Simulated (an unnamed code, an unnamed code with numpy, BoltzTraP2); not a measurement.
# NaLaTe2 (invented, CuAu-ordered zincblende type): polar coupling, polarons and model mobilities, part 2 of 2

Wanted: Fröhlich constants, polaron energies and a first estimate of mobilities in NaLaTe2 (invented, CuAu-ordered zincblende type). The cell was relaxed beforehand at this level; its volume lies 16.9 % under that of the starting entry.

unnamed code; DFT PBEsol, scalar-relativistic, plane waves, PAW.

So far. Step 4 (Deformation potentials): One per cent more volume, by uniform scaling, moves the gap of 2.13 eV by -2 meV. Step 5 (Linear response at Γ): The ions raise the dielectric constant from 4.84 to 7.52, as means over the axes. At Γ itself the modes leave out the LO-TO term; with it the longitudinal polar modes lie above their transverse partners.

## 6. Models fed with these numbers (continued)

Parabolic valleys; elastic rates added, polar scattering with in-scattering (Rode's ladder). Holes at 300 K, model:

```
n = N_ionised (cm^-3)  mobility (cm²/Vs)  |S| (uV/K)  conductivity (S/cm)  power factor (uW/cm K²)
              1.00e15               8.91        1194              0.00143                  0.00203
              1.00e16               8.87         996               0.0142                   0.0141
              1.00e17               8.68         800                0.139                   0.0889
              1.00e18               7.95         610                 1.27                    0.473
              1.00e19               6.76         422                 10.8                     1.93
              1.00e20               6.32         225                  101                     5.11
```

Isotropic Froehlich model, one effective LO mode; binding, v, w, mass and radius near 0 K, while the mobility takes v and w at 300 K. Polarons, by row:

```
 carrier  Froehlich alpha  alpha hw (meV)  Feynman binding energy (meV)     v     w  model mass v²/w² (band masses)  radius (Å)  Hellwarth mobility at 300 K (cm²/Vs)
electron             1.55            33.9                          34.8  3.13  2.74                            1.31        31.6                                  27.4
    hole             2.29            50.1                            52  3.25  2.62                            1.53        17.3                                  7.44
```

300 K, model. Table of mobility by carriers; values in cm²/Vs:

```
carriers (cm^-3)  electron, mobility  hole, mobility
          1.0e15                35.4            8.91
          1.0e16                35.1            8.87
          1.0e17                33.7            8.68
          1.0e18                29.5            7.95
          1.0e19                24.9            6.76
          1.0e20                22.4            6.32
```

Models at n = N_ionised = 1e16 cm^-3; no intervalley or optical deformation scattering. Table of electron mobility by temperature; values in cm²/Vs:

```
temperature (K)  Hellwarth polaron  acoustic  polar optical  impurity  total
            100               96.1      3120            281      3970    210
            150               51.5      1700            101      6360   88.8
            200               37.8      1100           60.9      8990   55.8
            300               27.4       601             38     14800   35.1
            400               22.9       390           30.4     21200   27.6
            500               20.3       279           26.4     28200   23.4
            700               17.1       169           21.9     43400   18.6
```

Models at n = N_ionised = 1e16 cm^-3; no intervalley or optical deformation scattering. Table of hole mobility by temperature; values in cm²/Vs:

```
temperature (K)  Hellwarth polaron  acoustic  polar optical  impurity  total
            100               24.9       211           87.2      2360   53.9
            150               13.4       115           31.3      3840   23.4
            200                 10      74.8           18.9      5470   14.7
            300               7.44      40.7           11.8      9110   8.87
            400               6.32      26.4           9.41     13100   6.62
            500               5.65      18.9           8.18     17500   5.36
            700               4.85      11.4            6.8     27100   3.91
```

Formulas: α = (e²/4πε₀ħ)(1/ε∞ − 1/ε₀)√(m/2ħω) with the density-of-states mass of one valley; Feynman's variational v and w at temperature (Ōsaka), with Hellwarth's mobility on the conductivity mass; acoustic rate ∝ D² kT g(E)/C; Brooks–Herring impurities; elastic rates added at each energy, and the polar term solved with its in-scattering on Rode's ladder of energies E ± ħω; hydrogenic level 13.6 eV · m/ε₀² on the conductivity mass. The relaxation-time rows were computed again from the same inputs, since a first pass had left out the in-scattering and read low.

The models took:

| Property | Result |
| --- | --- |
| masses from | DFT PBEsol, scalar-relativistic, plane waves, PAW  |
| coupling from | DFT PBEsol, scalar-relativistic, plane waves, PAW  |
| ε∞ | 4.837  |
| ε static | 7.523  |
| LO energy | 21.86 meV, effective (Hellwarth-Biaggio B) |
| longitudinal modulus | 22.2 GPa |
| potential reference | deepest semicore band  |
| electron DOS mass | 0.71 m_e, one valley and band |
| electron conductivity mass | 0.701 m_e |
| electron valleys or bands | 1  |
| electron deformation potential | 2.32 eV (0.5 at least) |
| hole DOS mass | 1.55 m_e, one valley and band |
| hole conductivity mass | 1.53 m_e |
| hole valleys or bands | 2  |
| hole deformation potential | 3.36 eV (0.5 at least) |

## 7. Results

```
electron polaron                           : α = 1.55, binding 34.8 meV, Hellwarth mobility (polar modes) 27.4 cm²/Vs at 300 K
hole polaron                               : α = 2.29, binding 52 meV, Hellwarth mobility (polar modes) 7.44 cm²/Vs at 300 K
electron mobility, model, 300 K, 1e17 cm⁻³ : 33.7 cm²/Vs
hole mobility, model, 300 K, 1e17 cm⁻³     : 8.68 cm²/Vs
Fröhlich estimate of the gap shift         : -84 meV, zero-point, weak-coupling estimate
```

In words: The relaxation-time mobilities include in-scattering, computed again from the inputs after a first pass without it. Both carriers couple with intermediate strength, and form large polarons of raised mass. The continuum model cannot tell whether a carrier traps itself on a few atoms, as holes do in many halides and oxides. Two models stand side by side: the polaron model dresses the carrier and counts polar modes alone, while the relaxation-time model keeps the bare mass and adds acoustic and impurity scattering, so their mobilities need not agree. Hellwarth's formula also reads low where kT is well under the phonon energy, by about 3kT/2ħω. For electrons at 300 K and 1e16 cm⁻³ the polar optical scattering limits the model's mobility. For holes at 300 K and 1e16 cm⁻³ the polar optical scattering limits the model's mobility. The pressure coefficient in the table follows from the strain along each axis, since pressure strains this cell unevenly. These are closed-form models on parabolic, isotropic bands, good for trends. They leave out intervalley, optical deformation and piezoelectric scattering, so where polar coupling is weak the mobilities can be several times too high, for holes up to ten times. Semilocal functionals usually give gaps that are too small, and light masses that are too light along with them. Spin–orbit coupling is left out, which can shift and split bands of the heavier elements. The structure was built on a prototype and is not known to exist; its stability against other structures was not tested. Below cubic symmetry pressure strains the axes unequally, so the pressure coefficient is built from the potentials along the axes and differs from −a/B.

Wall times in the study that this comes from, which may hold more runs than are used here (unnamed code, PBEsol, NaLaTe2, 4 atoms, k-mesh 6×6×4, cutoff 420 eV), all on 2 threads of AMD EPYC 9R45 (Zen 5), shared host:

| run | wall time |
| --- | --- |
| cell relaxation | 6 s |
| SCF and states at listed k-points, from a saved state | 16 s |
| DFPT phonons | 88 s |

[Launcher and loader lines and one remark on files are left out of these logs.]

[Logs are printed without paths, hosts, clocks, repeated set-up lines and the standing remarks that a program may print on its own settings, such as how far it seeks lower states.]

[Hosts, paths, dates, database ids (printed as entryN), source tags and the programs' standing remarks are cut or masked in the printed files.]
